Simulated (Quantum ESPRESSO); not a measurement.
# 1T-SnS2, 1 layer, rectangular cell: a series in strain along the second axis, part 4 of 7

What law, if any, do the results for 1T-SnS2, 1 layer, rectangular cell follow against strain along the second axis?

Quantum ESPRESSO 7.5; plane-wave DFT, PBE, GBRV ultrasoft pseudopotentials.

So far. Step 2 (Relaxing cell and ions of the reference):  The last row is no step: it is a fresh SCF in the final cell with a new plane-wave basis, +9 meV from the row before. Step 3 (Relaxing the ions, -4 %): The relaxation lowers the energy by 3 meV an atom.

### 6. Bands along a path, -4 %

Bands along a path place the edges.

File m0.bands.in:

```
&control
  prefix = 'm0.bands'
  outdir = './out'
  pseudo_dir = './pseudo'
  calculation = 'bands'
/
&system
  ibrav = 0
  nat = 6
  ntyp = 2
  ecutwfc = 40
  ecutrho = 200
  occupations = 'smearing'
  smearing = 'fd'
  degauss = 0.002
  nbnd = 32
/
&electrons
  conv_thr = 1e-07
  mixing_beta = 0.4
  electron_maxstep = 120
  mixing_mode = 'plain'
/
ATOMIC_SPECIES
  S   32.0600  s_pbe_v1.4.uspp.F.UPF
  Sn  118.7100  sn_pbe_v1.4.uspp.F.UPF
CELL_PARAMETERS angstrom
  3.67907694100000 0.00000000000000 0.00000000000000
  0.00000000000000 6.11729419008000 0.00000000000000
  0.00000000000000 0.00000000000000 16.81516684300000
ATOMIC_POSITIONS crystal
  S   0.500000000000 0.165285683400 0.410113513600
  S   0.000000000100 0.665285644900 0.410113504500
  Sn  0.000000000000 0.000000000000 0.500000000000
  Sn  0.500000000000 0.500000000000 0.500000000000
  S   0.000000000000 0.334714355100 0.589886495500
  S   0.500000000000 0.834714316600 0.589886486400
K_POINTS crystal_b
5
  0.0000000000 0.0000000000 0.0000000000 12
  0.5000000000 0.0000000000 0.0000000000 12
  0.5000000000 0.5000000000 0.0000000000 12
  0.0000000000 0.5000000000 0.0000000000 12
  0.0000000000 0.0000000000 0.0000000000 1
```

On the command line:

```bash
$ cp -r out/m0.scf.save out/m0.bands.save
$ cp out/m0.scf.xml out/m0.bands.xml
$ OMP_NUM_THREADS=1 mpirun -n 4 pw.x -nk 4 -in m0.bands.in > m0.bands.out
```

What it wrote:

```text
[banner, memory and clock lines left out]
Program PWSCF v.7.5 starts

          URL

     Atomic positions and unit cell read from directory:
     ./out/m0.bands.save/

     Found identity + ( -0.5000  0.5000 -0.0000) symmetry
     This is a supercell, fractional translations are disabled
     Message from routine setup:
     using ibrav=0 with symmetry is DISCOURAGED, use correct ibrav instead

     G-vector sticks info

     bravais-lattice index     =            0
     lattice parameter (alat)  =       6.9524  a.u.
     unit-cell volume          =    2553.8537 (a.u.)^3
     number of atoms/cell      =            6
     number of atomic types    =            2
     number of electrons       =        52.00
     number of Kohn-Sham states=           32
     kinetic-energy cutoff     =      40.0000  Ry
     charge density cutoff     =     200.0000  Ry
     Exchange-correlation=  SLA  PW   PBX  PBC
                           (   1   4   3   4   0   0   0)

     celldm(1)=   6.952448  celldm(2)=   0.000000  celldm(3)=   0.000000
     celldm(4)=   0.000000  celldm(5)=   0.000000  celldm(6)=   0.000000

     crystal axes: (cart. coord. in units of alat)
               a(1) = (   1.000000   0.000000   0.000000 )
               a(2) = (   0.000000   1.662725   0.000000 )
               a(3) = (   0.000000   0.000000   4.570485 )

     reciprocal axes: (cart. coord. in units 2 pi/alat)
               b(1) = (  1.000000  0.000000  0.000000 )
               b(2) = (  0.000000  0.601422  0.000000 )
               b(3) = (  0.000000  0.000000  0.218795 )

     PseudoPot. # 1 for S  read from file:
     ./pseudo/s_pbe_v1.4.uspp.F.UPF
     Pseudo is Ultrasoft + core correction, Zval =  6.0
     Generated by new atomic code, or converted to UPF format
     Using radial grid of  907 points,  6 beta functions with:
                l(1) =   0
                l(2) =   0
                l(3) =   1
                l(4) =   1
                l(5) =   2
                l(6) =   2
     Q(r) pseudized with  8 coefficients,  rinner =    1.300   1.300   1.300
                                                       1.300   1.300

     PseudoPot. # 2 for Sn read from file:
     ./pseudo/sn_pbe_v1.4.uspp.F.UPF
     Pseudo is Ultrasoft + core correction, Zval = 14.0
     Generated by new atomic code, or converted to UPF format
     Using radial grid of  891 points,  6 beta functions with:
                l(1) =   0
                l(2) =   0
                l(3) =   1
                l(4) =   1
                l(5) =   2
                l(6) =   2
     Q(r) pseudized with  8 coefficients,  rinner =    1.350   1.350   1.350
                                                       1.350   1.350

     atomic species   valence    mass     pseudopotential
     S                 6.00    32.06000     S ( 1.00)
     Sn               14.00   118.71000     Sn( 1.00)

      4 Sym. Ops., with inversion, found

   Cartesian axes

     site n.     atom                  positions (alat units)
         1        S      tau(   1) = (   0.5000000   0.2748247   1.8744178  )
         2        S      tau(   2) = (   0.0000000   1.1061873   1.8744177  )
         3        Sn     tau(   3) = (   0.0000000   0.0000000   2.2852426  )
         4        Sn     tau(   4) = (   0.5000000   0.8313626   2.2852426  )
         5        S      tau(   5) = (   0.0000000   0.5565380   2.6960675  )
         6        S      tau(   6) = (   0.5000000   1.3879006   2.6960675  )

     number of k points=    49  Fermi-Dirac smearing, width (Ry)=  0.0020
                       cart. coord. in units 2pi/alat
        k(    1) = (   0.0000000   0.0000000   0.0000000), wk =   0.0408163
        k(    2) = (   0.0416667   0.0000000   0.0000000), wk =   0.0408163
        k(    3) = (   0.0833333   0.0000000   0.0000000), wk =   0.0408163
        k(    4) = (   0.1250000   0.0000000   0.0000000), wk =   0.0408163
        k(    5) = (   0.1666667   0.0000000   0.0000000), wk =   0.0408163
        k(    6) = (   0.2083333   0.0000000   0.0000000), wk =   0.0408163
        k(    7) = (   0.2500000   0.0000000   0.0000000), wk =   0.0408163
        k(    8) = (   0.2916667   0.0000000   0.0000000), wk =   0.0408163
        k(    9) = (   0.3333333   0.0000000   0.0000000), wk =   0.0408163
        k(   10) = (   0.3750000   0.0000000   0.0000000), wk =   0.0408163
        k(   11) = (   0.4166667   0.0000000   0.0000000), wk =   0.0408163
        k(   12) = (   0.4583333   0.0000000   0.0000000), wk =   0.0408163
        k(   13) = (   0.5000000   0.0000000   0.0000000), wk =   0.0408163
        k(   14) = (   0.5000000   0.0250593   0.0000000), wk =   0.0408163
        k(   15) = (   0.5000000   0.0501185   0.0000000), wk =   0.0408163
        k(   16) = (   0.5000000   0.0751778   0.0000000), wk =   0.0408163
        k(   17) = (   0.5000000   0.1002370   0.0000000), wk =   0.0408163
        k(   18) = (   0.5000000   0.1252963   0.0000000), wk =   0.0408163
        k(   19) = (   0.5000000   0.1503556   0.0000000), wk =   0.0408163
        k(   20) = (   0.5000000   0.1754148   0.0000000), wk =   0.0408163
        k(   21) = (   0.5000000   0.2004741   0.0000000), wk =   0.0408163
        k(   22) = (   0.5000000   0.2255334   0.0000000), wk =   0.0408163
        k(   23) = (   0.5000000   0.2505926   0.0000000), wk =   0.0408163
        k(   24) = (   0.5000000   0.2756519   0.0000000), wk =   0.0408163
        k(   25) = (   0.5000000   0.3007111   0.0000000), wk =   0.0408163
        k(   26) = (   0.4583333   0.3007111   0.0000000), wk =   0.0408163
        k(   27) = (   0.4166667   0.3007111   0.0000000), wk =   0.0408163
        k(   28) = (   0.3750000   0.3007111   0.0000000), wk =   0.0408163
        k(   29) = (   0.3333333   0.3007111   0.0000000), wk =   0.0408163
        k(   30) = (   0.2916667   0.3007111   0.0000000), wk =   0.0408163
        k(   31) = (   0.2500000   0.3007111   0.0000000), wk =   0.0408163
        k(   32) = (   0.2083333   0.3007111   0.0000000), wk =   0.0408163
        k(   33) = (   0.1666667   0.3007111   0.0000000), wk =   0.0408163
        k(   34) = (   0.1250000   0.3007111   0.0000000), wk =   0.0408163
        k(   35) = (   0.0833333   0.3007111   0.0000000), wk =   0.0408163
        k(   36) = (   0.0416667   0.3007111   0.0000000), wk =   0.0408163
        k(   37) = (   0.0000000   0.3007111   0.0000000), wk =   0.0408163
        k(   38) = (   0.0000000   0.2756519   0.0000000), wk =   0.0408163
        k(   39) = (   0.0000000   0.2505926   0.0000000), wk =   0.0408163
        k(   40) = (   0.0000000   0.2255334   0.0000000), wk =   0.0408163
        k(   41) = (   0.0000000   0.2004741   0.0000000), wk =   0.0408163
[...]
-2.1936  -2.1936  -0.1828  -0.1828   3.0478   3.0478   4.0431   4.0431

          k = 0.3750 0.3007 0.0000 ( 10942 PWs)   bands (ev):

   -22.8810 -22.8810 -22.7750 -22.7750 -22.7629 -22.7629 -22.7167 -22.7167
   -22.6962 -22.6962 -13.9630 -13.9630 -13.0756 -13.0756  -8.5050  -8.5050
    -6.2207  -6.2207  -4.3715  -4.3715  -3.9619  -3.9619  -2.6126  -2.6126
    -2.2419  -2.2419  -0.0134  -0.0134   3.1717   3.1717   4.0614   4.0614

          k = 0.3333 0.3007 0.0000 ( 10940 PWs)   bands (ev):

   -22.8744 -22.8744 -22.7740 -22.7740 -22.7636 -22.7636 -22.7222 -22.7222
   -22.6981 -22.6981 -14.1150 -14.1150 -13.0788 -13.0787  -8.3230  -8.3230
    -6.0500  -6.0500  -4.4471  -4.4471  -3.9136  -3.9136  -2.6296  -2.6296
    -2.2926  -2.2926   0.2025   0.2025   3.3161   3.3161   4.1020   4.1020

          k = 0.2917 0.3007 0.0000 ( 10930 PWs)   bands (ev):

   -22.8667 -22.8667 -22.7743 -22.7743 -22.7636 -22.7636 -22.7277 -22.7277
   -22.7005 -22.7005 -14.2672 -14.2672 -13.1014 -13.1014  -8.1197  -8.1197
    -5.8483  -5.8483  -4.5326  -4.5326  -3.8124  -3.8124  -2.6736  -2.6736
    -2.3374  -2.3374   0.4417   0.4417   3.4513   3.4513   4.1315   4.1316

          k = 0.2500 0.3007 0.0000 ( 10926 PWs)   bands (ev):

   -22.8587 -22.8587 -22.7764 -22.7764 -22.7629 -22.7629 -22.7319 -22.7319
   -22.7033 -22.7033 -14.4109 -14.4109 -13.1386 -13.1386  -7.9170  -7.9170
    -5.6180  -5.6180  -4.6192  -4.6192  -3.6549  -3.6549  -2.7374  -2.7374
    -2.3772  -2.3772   0.6713   0.6713   3.5465   3.5465   4.1015   4.1015

          k = 0.2083 0.3007 0.0000 ( 10912 PWs)   bands (ev):

   -22.8513 -22.8513 -22.7795 -22.7795 -22.7624 -22.7624 -22.7341 -22.7341
   -22.7065 -22.7065 -14.5400 -14.5400 -13.1835 -13.1834  -7.7358  -7.7358
    -5.3600  -5.3600  -4.6954  -4.6954  -3.4579  -3.4579  -2.8025  -2.8024
    -2.4164  -2.4164   0.8466   0.8466   3.5927   3.5927   3.9666   3.9666

          k = 0.1667 0.3007 0.0000 ( 10876 PWs)   bands (ev):

   -22.8452 -22.8452 -22.7824 -22.7824 -22.7625 -22.7625 -22.7341 -22.7341
   -22.7099 -22.7099 -14.6503 -14.6503 -13.2295 -13.2295  -7.5905  -7.5905
    -5.0959  -5.0959  -4.7316  -4.7316  -3.2771  -3.2771  -2.8329  -2.8329
    -2.4518  -2.4518   0.9209   0.9209   3.5610   3.5610   3.8221   3.8221

          k = 0.1250 0.3007 0.0000 ( 10846 PWs)   bands (ev):

   -22.8413 -22.8413 -22.7839 -22.7839 -22.7631 -22.7631 -22.7327 -22.7327
   -22.7135 -22.7135 -14.7388 -14.7388 -13.2710 -13.2710  -7.4856  -7.4856
    -4.9585  -4.9585  -4.5974  -4.5974  -3.2205  -3.2205  -2.7828  -2.7828
    -2.4508  -2.4508   0.8772   0.8772   3.3417   3.3417   3.8895   3.8895

          k = 0.0833 0.3007 0.0000 ( 10834 PWs)   bands (ev):

   -22.8394 -22.8394 -22.7838 -22.7838 -22.7639 -22.7639 -22.7305 -22.7305
   -22.7170 -22.7170 -14.8034 -14.8034 -13.3038 -13.3038  -7.4177  -7.4177
    -4.9633  -4.9633  -4.2926  -4.2926  -3.2952  -3.2952  -2.7505  -2.7505
    -2.3501  -2.3501   0.7557   0.7557   3.0898   3.0898   4.0700   4.0700

          k = 0.0417 0.3007 0.0000 ( 10850 PWs)   bands (ev):

   -22.8388 -22.8388 -22.7829 -22.7829 -22.7647 -22.7647 -22.7283 -22.7283
   -22.7200 -22.7200 -14.8427 -14.8427 -13.3246 -13.3246  -7.3805  -7.3804
    -4.9823  -4.9823  -3.9697  -3.9697  -3.4500  -3.4500  -2.7698  -2.7698
    -2.2165  -2.2165   0.6341   0.6341   2.9056   2.9056   4.2571   4.2571

          k = 0.0000 0.3007 0.0000 ( 10848 PWs)   bands (ev):

   -22.8388 -22.8388 -22.7825 -22.7825 -22.7650 -22.7650 -22.7270 -22.7270
   -22.7216 -22.7216 -14.8559 -14.8559 -13.3318 -13.3318  -7.3687  -7.3687
    -4.9898  -4.9898  -3.7073  -3.7073  -3.6508  -3.6508  -2.7824  -2.7824
    -2.1599  -2.1599   0.5839   0.5839   2.8383   2.8383   4.3040   4.3040

          k = 0.0000 0.2757 0.0000 ( 10840 PWs)   bands (ev):

   -22.8448 -22.8329 -22.7866 -22.7788 -22.7679 -22.7619 -22.7311 -22.7230
   -22.7228 -22.7196 -14.9665 -14.7383 -13.4000 -13.2638  -7.4705  -7.2879
    -5.2127  -4.7474  -3.8390  -3.7607  -3.5544  -3.5355  -2.8196  -2.7467
    -2.1938  -2.1270   0.4255   0.7369   2.8150   2.8426   4.2816   4.2924

          k = 0.0000 0.2506 0.0000 ( 10856 PWs)   bands (ev):

   -22.8507 -22.8273 -22.7910 -22.7757 -22.7707 -22.7589 -22.7350 -22.7241
   -22.7187 -22.7172 -15.0694 -14.6148 -13.4670 -13.1979  -7.5920  -7.2273
    -5.4157  -4.4873  -3.9470  -3.8641  -3.4159  -3.3837  -2.8574  -2.7138
    -2.2279  -2.0963   0.2678   0.8767   2.7753   2.8291   4.2158   4.2191

          k = 0.0000 0.2255 0.0000 ( 10828 PWs)   bands (ev):

   -22.8566 -22.8221 -22.7956 -22.7734 -22.7732 -22.7559 -22.7386 -22.7247
   -22.7147 -22.7143 -15.1639 -14.4864 -13.5313 -13.1360  -7.7297  -7.1842
    -5.5999  -4.2129  -4.0301  -3.9601  -3.2935  -3.1995  -2.8945  -2.6846
    -2.2612  -2.0689   0.1152   0.9927   2.7250   2.8013   4.1074   4.1314

          k = 0.0000 0.2005 0.0000 ( 10843 PWs)   bands (ev):

   -22.8622 -22.8174 -22.8003 -22.7759 -22.7713 -22.7532 -22.7418 -22.7251
   -22.7112 -22.7109 -15.2495 -14.3548 -13.5917 -13.0801  -7.8778  -7.1555
    -5.7666  -4.0889  -4.0480  -3.9287  -3.1699  -3.0063  -2.9300  -2.6601
    -2.2929  -2.0461  -0.0289   1.0723   2.6712   2.7635   3.9716   4.0326

          k = 0.0000 0.1754 0.0000 ( 10849 PWs)   bands (ev):

   -22.8675 -22.8133 -22.8047 -22.7781 -22.7699 -22.7513 -22.7438 -22.7253
   -22.7079 -22.7073 -15.3258 -14.2218 -13.6472 -13.0325  -8.0295  -7.1379
    -5.9171  -4.1270  -4.1255  -3.6404  -3.0467  -2.9632  -2.8084  -2.6410
    -2.3223  -2.0290  -0.1616   1.1043   2.6166   2.7202   3.8347   3.9272

          k = 0.0000 0.1504 0.0000 ( 10867 PWs)   bands (ev):

   -22.8722 -22.8098 -22.8089 -22.7801 -22.7689 -22.7512 -22.7438 -22.7253
   -22.7046 -22.7041 -15.3925 -14.0897 -13.6970 -12.9950  -8.1777  -7.1282
    -6.0517  -4.1965  -4.1433  -3.3555  -2.9916  -2.9261  -2.6276  -2.6120
    -2.3489  -2.0187  -0.2806   1.0846   2.5538   2.6755   3.7271   3.8207

          k = 0.0000 0.1253 0.0000 ( 10863 PWs)   bands (ev):

   -22.8764 -22.8126 -22.8069 -22.7819 -22.7682 -22.7524 -22.7422 -22.7252
   -22.7016 -22.7013 -15.4493 -13.9616 -13.7404 -12.9693  -8.3155  -7.1240
    -6.1696  -4.2562  -4.1467  -3.0967  -2.9998  -2.8106  -2.6199  -2.4231
    -2.3723  -2.0162  -0.3839   1.0195   2.4684   2.6326   3.6747   3.7188

          k = 0.0000 0.1002 0.0000 ( 10863 PWs)   bands (ev):

   -22.8800 -22.8158 -22.8047 -22.7833 -22.7677 -22.7539 -22.7403 -22.7251
   -22.6989 -22.6989 -15.4960 -13.8412 -13.7766 -12.9560  -8.4369  -7.1232
    -6.2695  -4.3055  -4.1405  -3.0536  -2.8068  -2.7030  -2.6169  -2.3919
    -2.2493  -2.0217  -0.4701   0.9245   2.3566   2.5941   3.6267   3.6838

          k = 0.0000 0.0752 0.0000 ( 10857 PWs)   bands (ev):

   -22.8828 -22.8183 -22.8030 -22.7845 -22.7674 -22.7550 -22.7387 -22.7250
   -22.6970 -22.6967 -15.5325 -13.8052 -13.7338 -12.9543  -8.5367  -7.1241
    -6.3498  -4.3442  -4.1294  -3.0683  -2.6174  -2.6070  -2.5821  -2.4075
    -2.0999  -2.0344  -0.5380   0.8188   2.2331   2.5622   3.5496   3.7386

          k = 0.0000 0.0501 0.0000 ( 10873 PWs)   bands (ev):

   -22.8849 -22.8202 -22.8020 -22.7853 -22.7672 -22.7558 -22.7374 -22.7248
   -22.6957 -22.6950 -15.5586 -13.8260 -13.6462 -12.9609  -8.6109  -7.1255
    -6.4087  -4.3720  -4.1178  -3.0805  -2.6196  -2.5280  -2.4188  -2.3999
    -2.0519  -1.9845  -0.5868   0.7228   2.1219   2.5382   3.4914   3.8139

          k = 0.0000 0.0251 0.0000 ( 10857 PWs)   bands (ev):

   -22.8862 -22.8213 -22.8013 -22.7858 -22.7671 -22.7563 -22.7366 -22.7248
   -22.6948 -22.6940 -15.5743 -13.8385 -13.5875 -12.9698  -8.6566  -7.1267
    -6.4446  -4.3888  -4.1093  -3.0882  -2.6219  -2.4738  -2.4256  -2.2793
    -2.0683  -1.9120  -0.6162   0.6554   2.0450   2.5234   3.4552   3.8824

          k = 0.0000 0.0000 0.0000 ( 10865 PWs)   bands (ev):

   -22.8866 -22.8217 -22.8011 -22.7860 -22.7671 -22.7565 -22.7363 -22.7248
   -22.6946 -22.6936 -15.5795 -13.8427 -13.5665 -12.9740  -8.6721  -7.1271
    -6.4567  -4.3944  -4.1062  -3.0908  -2.6228  -2.4540  -2.4279  -2.2368
    -2.0753  -1.8875  -0.6261   0.6310   2.0175   2.5184   3.4429   3.9123

     XML data file, pseudopotentials, collected wavefunctions

                                        0.00s GPU  (     904 calls)
```

The job ended after 1.7 min (4 MPI ranks of Arm Neoverse V1, shared host; peak memory 0.53 GiB).

Numbers from this step:

```
valence top, on the run's zero       : -1.883 eV
conduction bottom, on the run's zero : -0.6261 eV
gap by band count                    : 1.257 eV
```

Band numbers count within the set of bands kept for display. Electronic bands along the path, in eV, zero at the highest filled level of the SCF mesh; v1 is the highest filled band, c1 the lowest empty one:

```
  point     v4     v3     v2     v1    c1    c2    c3    c4
      Γ  -0.54  -0.35  -0.19   0.00  1.26  2.52  3.90  4.41
halfway  -0.97  -0.78  -0.55  -0.46  2.37  3.14  5.43  5.72
      X  -1.27  -1.27  -0.52  -0.52  2.69  2.69  5.46  5.46
halfway  -0.85  -0.85  -0.55  -0.55  2.17  2.17  5.44  5.44
      S  -0.74  -0.74  -0.26  -0.26  1.56  1.56  4.82  4.82
halfway  -0.85  -0.85  -0.49  -0.49  2.56  2.56  5.43  5.43
      Y  -0.90  -0.90  -0.27  -0.27  2.47  2.47  4.73  4.73
halfway  -0.74  -0.72  -0.46  -0.13  1.61  2.97  4.44  4.56
      Γ  -0.54  -0.35  -0.19   0.00  1.26  2.52  3.90  4.41
```

Along this path the valence top lies near Γ and the conduction bottom at Γ.

(Part 4 of 7 ends here.)

[Logs are printed without paths, hosts, clocks, repeated set-up lines and the standing remarks that a program may print on its own settings, such as how far it seeks lower states.]

[Hosts, paths, dates, database ids (printed as entryN), source tags and the programs' standing remarks are cut or masked in the printed files.]

[Maps of the electrostatic potential energy from the unnamed code leave out the sawtooth potential of an applied field or a dipole correction, so their vacuum need not be flat; planar profiles and work functions include it.]
